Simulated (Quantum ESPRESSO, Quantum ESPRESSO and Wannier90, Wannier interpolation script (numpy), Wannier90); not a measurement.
## Spin Hall response of 2H MoS2 monolayer

Aim: the intrinsic spin Hall conductivity of 2H MoS2 monolayer and its change with filling.

Calculated with Quantum ESPRESSO and Wannier90; PBE, plane waves, spinors with spin–orbit coupling; Wannier interpolation.

### 1. Starting point

The cell holds 3 atoms: 1 Mo and 2 S. Cell: a = 3.300 Å, b = 3.300 Å, c = 16.350 Å, α = 90.0°, β = 90.0°, γ = 120.0°. own sheet built from covalent radii, 13 A of vacuum; start for a relaxation. Vacuum lies along c.

 

### 2. Coarse relaxation

The built sheet is only a guess, so atoms and in-plane cell are relaxed first, cheaply: no spin–orbit coupling and a coarse mesh. The height of the cell is held.

Input file relax.in:

```
&control
  calculation = 'vc-relax', prefix = 'w', outdir = './tmp', pseudo_dir = './pseudo', forc_conv_thr = 2e-03, etot_conv_thr = 1e-5, nstep = 45
/
&system
  ibrav = 0, nat = 3, ntyp = 2
  ecutwfc = 72
  occupations = 'smearing', smearing = 'fd', degauss = 0.003675
/
&electrons
  conv_thr = 1e-09, mixing_beta = 0.4, electron_maxstep = 100
/
&ions
/
&cell
  cell_dofree = '2Dxy', press_conv_thr = 2.0
/
CELL_PARAMETERS angstrom
 3.2996600000 0.0000000000 0.0000000000
 -1.6498300000 2.8575890000 0.0000000000
 0.0000000000 0.0000000000 16.3500000000
ATOMIC_SPECIES
 Mo 1.0 Mo.upf
 S 1.0 S.upf
ATOMIC_POSITIONS crystal
 Mo 0.0000000000 0.0000000000 0.5000000000
 S 0.3333333300 0.6666666700 0.6025848200
 S 0.3333333300 0.6666666700 0.3974151800
K_POINTS automatic
 6 6 1 0 0 0
```

The run is started by

```console
$ OMP_NUM_THREADS=1 mpirun -n 4 pw.x -nk 4 -in relax.in > relax.out
```

Log:

```text
[excerpt: banner, timings and solver notes left out]
Program PWSCF v.7.5 starts
     bravais-lattice index     =            0
     lattice parameter (alat)  =       6.2355  a.u.
     unit-cell volume          =    1040.3592 (a.u.)^3
     number of atoms/cell      =            3
     number of atomic types    =            2
     number of electrons       =        26.00
     number of Kohn-Sham states=           17
[...]
Called by electrons:
     Called by c_bands:
     Called by *egterg:
     Called by h_psi:
                                        0.00s GPU  (     779 calls)
     General routines
     Parallel routines
=------------------------------------------------------------------------------=
   JOB DONE.
=------------------------------------------------------------------------------=
=------------------------------------------------------------------------------=
   JOB DONE.
=------------------------------------------------------------------------------=
[key lines of the parts left out:]
!    total energy              =    -184.89957983 Ry
the Fermi energy is     0.9716 ev
convergence has been achieved in  14 iterations
```

The job ended after 60 s (4 MPI ranks of Arm Neoverse V2, shared host).

Over 9 geometries the lattice constant goes from 3.300 to 3.184 Å and the thickness between the outer atoms from 3.35 to 3.13 Å; the total force ends at 0.0068 eV/Å.

### 3. Relaxation

A finer mesh and a tighter force limit finish the relaxation; a new start also renews the basis for the changed cell.

Input file relax.in:

```
&control
  calculation = 'vc-relax', prefix = 'w', outdir = './tmp', pseudo_dir = './pseudo', forc_conv_thr = 4e-04, etot_conv_thr = 1e-5, nstep = 45
/
&system
  ibrav = 0, nat = 3, ntyp = 2
  ecutwfc = 72
  occupations = 'smearing', smearing = 'fd', degauss = 0.003675
/
&electrons
  conv_thr = 1e-09, mixing_beta = 0.4, electron_maxstep = 100
/
&ions
/
&cell
  cell_dofree = '2Dxy', press_conv_thr = 0.5
/
CELL_PARAMETERS angstrom
 3.1843628455 0.0000000000 0.0000000000
 -1.5921814227 2.7577391190 0.0000000000
 0.0000000000 0.0000000000 16.3500000000
ATOMIC_SPECIES
 Mo 1.0 Mo.upf
 S 1.0 S.upf
ATOMIC_POSITIONS crystal
 Mo 0.0000000000 -0.0000000000 0.5000000000
 S 0.3333333333 0.6666666667 0.5956366324
 S 0.3333333333 0.6666666667 0.4043633676
K_POINTS automatic
 8 8 1 0 0 0
```

Log:

```text
[excerpt: banner, timings and solver notes left out]
[banner, memory and clock lines left out]
     bravais-lattice index     =            0
     lattice parameter (alat)  =       6.0176  a.u.
     unit-cell volume          =     968.9248 (a.u.)^3
     number of atoms/cell      =            3
     number of atomic types    =            2
     number of electrons       =        26.00
     number of Kohn-Sham states=           17
[...]
total   stress  (Ry/bohr**3)                   (kbar)     P=       -0.64
  -0.00000331   0.00000000   0.00000000           -0.49        0.00        0.00
   0.00000000  -0.00000331   0.00000000            0.00       -0.49        0.00
   0.00000000  -0.00000000  -0.00000645            0.00       -0.00       -0.95
     XML data file, charge density, pseudopotentials, collected wavefunctions
                                        0.00s GPU  (     267 calls)
                                        0.00s GPU  (     267 calls)
[key lines of the parts left out:]
!    total energy              =    -184.89965650 Ry
the Fermi energy is     1.0214 ev
convergence has been achieved in  11 iterations
```

The job ended after 20 s (4 MPI ranks).

Over 1 geometries the lattice constant goes from 3.184 to 3.184 Å and the thickness between the outer atoms from 3.13 to 3.13 Å; the total force ends at 0.012 eV/Å.

### 4. The state with spin–orbit coupling

A spin Hall current needs spin–orbit coupling here, so the states are spinors from the start. The run fixes the density and the energy scale for the windows of the Wannier step.

Input file scf.in:

```
&control
  calculation = 'scf', prefix = 'w', outdir = './tmp', pseudo_dir = './pseudo'
/
&system
  ibrav = 0, nat = 3, ntyp = 2
  ecutwfc = 68
  occupations = 'smearing', smearing = 'fd', degauss = 0.003675
  nbnd = 39
  noncolin = .true., lspinorb = .true.
/
&electrons
  conv_thr = 1e-09, mixing_beta = 0.4, mixing_mode = 'plain', electron_maxstep = 100
/
CELL_PARAMETERS angstrom
 3.18436285 0.00000000 0.00000000
 -1.59218142 2.75773912 0.00000000
 0.00000000 0.00000000 16.35000000
ATOMIC_SPECIES
 Mo 1.0 Mo.upf
 S 1.0 S.upf
ATOMIC_POSITIONS crystal
 Mo 0.00000000 0.00000000 0.50000000
 S 0.33333333 0.66666667 0.59563663
 S 0.33333333 0.66666667 0.40436337
K_POINTS automatic
 8 8 1 0 0 0
```

The run is started by

```console
$ OMP_NUM_THREADS=1 mpirun -n 4 pw.x -nk 4 -in scf.in > scf.out
```

Log:

```text
[excerpt: banner, timings and solver notes left out]
[banner, memory and clock lines left out]
     bravais-lattice index     =            0
     lattice parameter (alat)  =       6.0176  a.u.
     unit-cell volume          =     968.9248 (a.u.)^3
     number of atoms/cell      =            3
     number of atomic types    =            2
     number of electrons       =        26.00
     number of Kohn-Sham states=           39
     kinetic-energy cutoff     =      68.0000  Ry
     charge density cutoff     =     272.0000  Ry
     scf convergence threshold =      1.0E-09
     mixing beta               =       0.4000
     number of iterations used =            8  plain     mixing
     Exchange-correlation= PBE
                           (   1   4   3   4   0   0   0)
     Non magnetic calculation with spin-orbit
     celldm(1)=   6.017574  celldm(2)=   0.000000  celldm(3)=   0.000000
     celldm(4)=   0.000000  celldm(5)=   0.000000  celldm(6)=   0.000000
     crystal axes: (cart. coord. in units of alat)
               a(1) = (   1.000000   0.000000   0.000000 )
               a(2) = (  -0.500000   0.866025   0.000000 )
               a(3) = (   0.000000   0.000000   5.134465 )
     reciprocal axes: (cart. coord. in units 2 pi/alat)
               b(1) = (  1.000000  0.577350 -0.000000 )
               b(2) = (  0.000000  1.154701  0.000000 )
               b(3) = (  0.000000 -0.000000  0.194762 )
     PseudoPot. # 1 for Mo read from file:
     ./pseudo/Mo.upf
     Pseudo is Norm-conserving + core correction, Zval = 14.0
     Generated using ONCVPSP code by D. R. Hamann
     PseudoPot. # 2 for S  read from file:
     ./pseudo/S.upf
     Pseudo is Norm-conserving + core correction, Zval =  6.0
     Generated using ONCVPSP code by D. R. Hamann
     atomic species   valence    mass     pseudopotential
     Mo               14.00     1.00000     Mo( 1.00)
     S                 6.00     1.00000     S ( 1.00)
     12 Sym. Ops. (no inversion) found
   Cartesian axes
     site n.     atom                  positions (alat units)
         1        Mo     tau(   1) = (   0.0000000   0.0000000   2.5672326  )
         2        S      tau(   2) = (  -0.0000000   0.5773503   3.0582755  )
         3        S      tau(   3) = (  -0.0000000   0.5773503   2.0761896  )
     number of k points=    10  Fermi-Dirac smearing, width (Ry)=  0.0037
                       cart. coord. in units 2pi/alat
        k(    1) = (   0.0000000   0.0000000   0.0000000), wk =   0.0156250
[... cut ...]
   -12.0790 -12.0790 -11.8952 -11.8952  -5.6119  -5.6119  -4.6294  -4.6294
    -3.9149  -3.9149  -3.0177  -3.0177  -1.7312  -1.7312  -0.8422  -0.8422
    -0.4850  -0.4850   2.3666   2.3666   2.8864   2.8864   4.0032   4.0032
     4.4343   4.4343   6.2765   6.2765   7.9999   7.9999   8.3458
          k = 0.1250 0.2165 0.0000 (  9166 PWs)   bands (ev):
   -60.7011 -60.7011 -36.4858 -36.4823 -34.0395 -34.0383 -33.9500 -33.9438
   -13.3037 -13.2968 -12.3757 -12.3751  -4.8561  -4.8454  -3.5118  -3.5061
    -3.0134  -2.9977  -2.5253  -2.5146  -1.9150  -1.8716  -0.8086  -0.7758
    -0.3900  -0.3626   2.2089   2.2396   2.5793   2.5891   2.6310   2.6842
     3.8560   3.9065   6.4470   6.4504   6.7527   6.7531   7.8858
          k = 0.1250 0.3608 0.0000 (  9164 PWs)   bands (ev):
   -60.6880 -60.6880 -36.5273 -36.5186 -34.0995 -34.0919 -33.9879 -33.9831
   -12.6512 -12.6320 -12.1057 -12.1041  -4.9237  -4.9092  -3.9513  -3.9361
    -3.6623  -3.6533  -3.0360  -3.0186  -1.8352  -1.7613  -1.1602  -1.1368
    -0.7129  -0.6280   2.1110   2.1857   2.6142   2.6342   3.0810   3.1262
     4.3866   4.4162   7.4300   7.4438   7.7395   7.7401   8.4633
          k = 0.1250 0.5052 0.0000 (  9180 PWs)   bands (ev):
   -60.6786 -60.6786 -36.5579 -36.5454 -34.1574 -34.1410 -33.9975 -33.9962
   -12.1088 -12.0771 -11.8857 -11.8833  -5.3284  -5.3148  -4.7025  -4.6950
    -3.7884  -3.7809  -3.0436  -3.0295  -1.8224  -1.7515  -1.6318  -1.6206
    -0.4001  -0.2949   2.3494   2.3908   2.8383   2.9545   3.7282   3.7355
     4.4004   4.4104   6.7930   6.8158   8.6577   8.6824   8.6946
          k = 0.2500 0.4330 0.0000 (  9190 PWs)   bands (ev):
   -60.6786 -60.6786 -36.5589 -36.5413 -34.1437 -34.1164 -34.0201 -34.0177
   -12.1287 -12.0845 -11.8754 -11.8719  -4.9573  -4.9527  -4.7665  -4.7556
    -3.4623  -3.4552  -3.0945  -3.0756  -2.7861  -2.7318  -1.4976  -1.4887
    -0.4342  -0.3250   2.2926   2.3113   2.8879   3.0059   3.2318   3.2402
     4.7008   4.7366   7.6327   7.6463   8.4173   8.4809   8.7996
          k = 0.2500 0.5774 0.0000 (  9230 PWs)   bands (ev):
   -60.6748 -60.6748 -36.5720 -36.5505 -34.1633 -34.1241 -34.0380 -34.0290
   -11.8911 -11.8342 -11.7663 -11.7626  -5.1510  -5.1435  -4.8063  -4.7724
    -3.7480  -3.7417  -3.0997  -3.0600  -2.8598  -2.8187  -1.8889  -1.8796
    -0.0731   0.0594   1.9686   1.9862   3.2764   3.2896   3.4442   3.5719
     4.8213   4.8954   7.0157   7.0730   8.2633   8.3286   9.5296
     the Fermi energy is     1.0283 ev
!    total energy              =    -184.88738629 Ry
     estimated scf accuracy    <          4.2E-11 Ry
     smearing contrib. (-TS)   =      -0.00000000 Ry
     internal energy E=F+TS    =    -184.88738629 Ry
     The total energy is F=E-TS. E is the sum of the following terms:
     one-electron contribution =    -819.11929331 Ry
     hartree contribution      =     410.97267198 Ry
     xc contribution           =     -33.33974887 Ry
     ewald contribution        =     256.59898392 Ry
     convergence has been achieved in  12 iterations
     XML data file, charge density, pseudopotentials, collected wavefunctions
                                        0.00s GPU  (     169 calls)
                                        0.00s GPU  (     169 calls)
```

It took 34 s on 4 MPI ranks; 2.3 min of CPU time.

This step gave:

```yaml
fermi_energy: 1.028 eV
```

The run, held to time reversal, converged; its Fermi energy lies at 1.03 eV on this program's zero.

### 5. Reference path

A path that lies mostly off the mesh serves as the test of the interpolation.

Input file bands.in:

```
&control
  calculation = 'bands', prefix = 'w', outdir = './tmp', pseudo_dir = './pseudo', verbosity = 'low'
/
&system
  ibrav = 0, nat = 3, ntyp = 2
  ecutwfc = 68
  occupations = 'smearing', smearing = 'fd', degauss = 0.003675
  nbnd = 39
  noncolin = .true., lspinorb = .true.
/
&electrons
  conv_thr = 1e-09, mixing_beta = 0.4, mixing_mode = 'plain', electron_maxstep = 100, diago_full_acc = .true.
/
CELL_PARAMETERS angstrom
 3.18436285 0.00000000 0.00000000
 -1.59218142 2.75773912 0.00000000
 0.00000000 0.00000000 16.35000000
ATOMIC_SPECIES
 Mo 1.0 Mo.upf
 S 1.0 S.upf
ATOMIC_POSITIONS crystal
 Mo 0.00000000 0.00000000 0.50000000
 S 0.33333333 0.66666667 0.59563663
 S 0.33333333 0.66666667 0.40436337
K_POINTS crystal_b
4
 0.00000000 0.00000000 0.00000000 10
 0.50000000 0.00000000 0.00000000 10
 0.33333333 0.33333333 0.00000000 10
 0.00000000 0.00000000 0.00000000 10
```

The run is started by

```console
$ OMP_NUM_THREADS=1 mpirun -n 4 pw.x -nk 4 -in bands.in > bands.out
```

Log:

```text
[excerpt: banner, timings and solver notes left out]
[banner, memory and clock lines left out]
     bravais-lattice index     =            0
     lattice parameter (alat)  =       6.0176  a.u.
     unit-cell volume          =     968.9248 (a.u.)^3
     number of atoms/cell      =            3
     number of atomic types    =            2
     number of electrons       =        26.00
     number of Kohn-Sham states=           39
     kinetic-energy cutoff     =      68.0000  Ry
     charge density cutoff     =     272.0000  Ry
     Exchange-correlation= PBE
[...]
3.0849   3.0911   5.5835   5.5838   5.9515   5.9515   6.5727
          k = 0.0000 0.0000 0.0000 (  9135 PWs)   bands (ev):
   -60.7160 -60.7160 -36.4429 -36.4429 -34.0113 -34.0113 -33.8622 -33.8622
   -13.9371 -13.9371 -12.6379 -12.6379  -5.4564  -5.4564  -2.5003  -2.5003
    -2.4359  -2.4359  -1.6289  -1.6289  -1.4063  -1.4063  -1.3219  -1.3219
     0.1384   0.1384   2.8505   2.8505   2.9297   2.9297   3.1421   3.1421
     3.1425   3.1425   5.4912   5.4912   5.8867   5.8867   6.3636
     XML data file, pseudopotentials, collected wavefunctions
                                        0.00s GPU  (     512 calls)
                                        0.00s GPU  (     512 calls)
```

The job ended after 96 s (4 MPI ranks; 6.4 min of CPU time).

### 6. Non-self-consistent run

This interface needs every point of a uniform mesh, without symmetry, and many empty states for the outer window.

Input file nscf.in:

```
&control
  calculation = 'nscf', prefix = 'w', outdir = './tmp', pseudo_dir = './pseudo', verbosity = 'low'
/
&system
  ibrav = 0, nat = 3, ntyp = 2
  ecutwfc = 68
  occupations = 'smearing', smearing = 'fd', degauss = 0.003675
  nbnd = 102
  noncolin = .true., lspinorb = .true.
  nosym = .true., noinv = .true.
/
&electrons
  conv_thr = 1e-09, mixing_beta = 0.4, mixing_mode = 'plain', electron_maxstep = 100, diago_full_acc = .true.
/
CELL_PARAMETERS angstrom
 3.18436285 0.00000000 0.00000000
 -1.59218142 2.75773912 0.00000000
 0.00000000 0.00000000 16.35000000
ATOMIC_SPECIES
 Mo 1.0 Mo.upf
 S 1.0 S.upf
ATOMIC_POSITIONS crystal
 Mo 0.00000000 0.00000000 0.50000000
 S 0.33333333 0.66666667 0.59563663
 S 0.33333333 0.66666667 0.40436337
K_POINTS crystal
25
 0.0000000000 0.0000000000 0.0000000000 0.04000000
 0.0000000000 0.2000000000 0.0000000000 0.04000000
 0.0000000000 0.4000000000 0.0000000000 0.04000000
 ... (the rest of the uniform mesh)
```

The run is started by

```console
$ OMP_NUM_THREADS=1 mpirun -n 4 pw.x -nk 4 -in nscf.in > nscf.out
```

Log:

```text
[excerpt: banner, timings and solver notes left out]
[banner, memory and clock lines left out]
     bravais-lattice index     =            0
     lattice parameter (alat)  =       6.0176  a.u.
     unit-cell volume          =     968.9248 (a.u.)^3
     number of atoms/cell      =            3
     number of atomic types    =            2
     number of electrons       =        26.00
     number of Kohn-Sham states=          102
     kinetic-energy cutoff     =      68.0000  Ry
     charge density cutoff     =     272.0000  Ry
[...]
15.4938  15.5051  16.0520  16.0541  16.5184  16.5212  16.6036  16.6042
    16.7818  16.7840  17.4741  17.4824  17.8682  17.8722  18.3900  18.4017
    19.0250  19.0598  19.5406  19.5422  19.5819  19.5852  20.3623  20.3655
    20.9818  20.9907  21.2775  21.2975  21.6922  21.6977  22.6247  22.6253
    23.0539  23.0779  23.4633  23.4652  23.9663  23.9669
     the Fermi energy is     1.0794 ev
     (compare with:     1.0283 eV, computed in scf)
     XML data file, pseudopotentials, collected wavefunctions
                                        0.00s GPU  (     436 calls)
                                        0.00s GPU  (     436 calls)
```

Elapsed: 4.6 min, on 4 MPI ranks; 18 min of CPU time.

### 7. The interface to Wannier90

Overlaps between neighbouring points give spreads and the position operator; the spin matrices serve the spin current.

Input file pw2wan.in:

```
&inputpp
  outdir = './tmp', prefix = 'w', seedname = 'w'
  write_mmn = .true., write_amn = .true., write_spn = .true., spn_formatted = .true.
/
```

The run is started by

```console
$ OMP_NUM_THREADS=1 mpirun -n 4 pw2wannier90.x -in pw2wan.in > pw2wannier90.out
```

Log:

```text
[excerpt: banner, timings and solver notes left out]
[banner, memory and clock lines left out]
     Reading nscf_save data
     ./tmp/w.save/
     IMPORTANT: XC functional enforced from input :
     Exchange-correlation= PBE
                           (   1   4   3   4   0   0   0)
     Any further DFT definition will be discarded
     Please, verify this is what you really want
     Reading collected, re-writing distributed wavefunctions
      Spin CASE ( non-collinear )
  Wannier mode is: standalone
  -----------------
  *** Reading nnkp
  -----------------
[...]
0.000000    0.000000    2.567233  2  1  1    1.000000
[... cut ...]
  *** Compute  A projections
  Number of local k points =       25
  AMN calculated
  ---------------
  *** Compute  M
  ---------------
  Number of local k points =       25
  MMN calculated
  ------------------
  *** Compute  Spin
  ------------------
  Number of local k points =       25
  SPIN calculated
  *** Orbital terms are not computed
  *** SHC terms are not computed
  ----------------
  *** Write bands
  ----------------
  *** Plot info is not printed
  *** Parity info is not printed
  ------------
  *** Stop pp
  ------------
     Internal routines:
     Internal routines:
```

The job ended after 28 s (4 MPI ranks; 1.9 min of CPU time).

[end of part 1 of 3]

[Logs and program files are shortened in this print: banners, set-up blocks, solver, clock and traceback lines can be left out without a mark of their own.]

[Logs are printed without paths, hosts, clocks, repeated set-up lines and the standing remarks that a program may print on its own settings, such as how far it seeks lower states.]

[Hosts, paths, dates, database ids (printed as entryN), source tags and the programs' standing remarks are cut or masked in the printed files.]

[Where a cell is said to come from a database of computed structures, the database is the Materials Project.]

[Lattice constants of own cells that a recipe calls measured were typed without a cited source.]
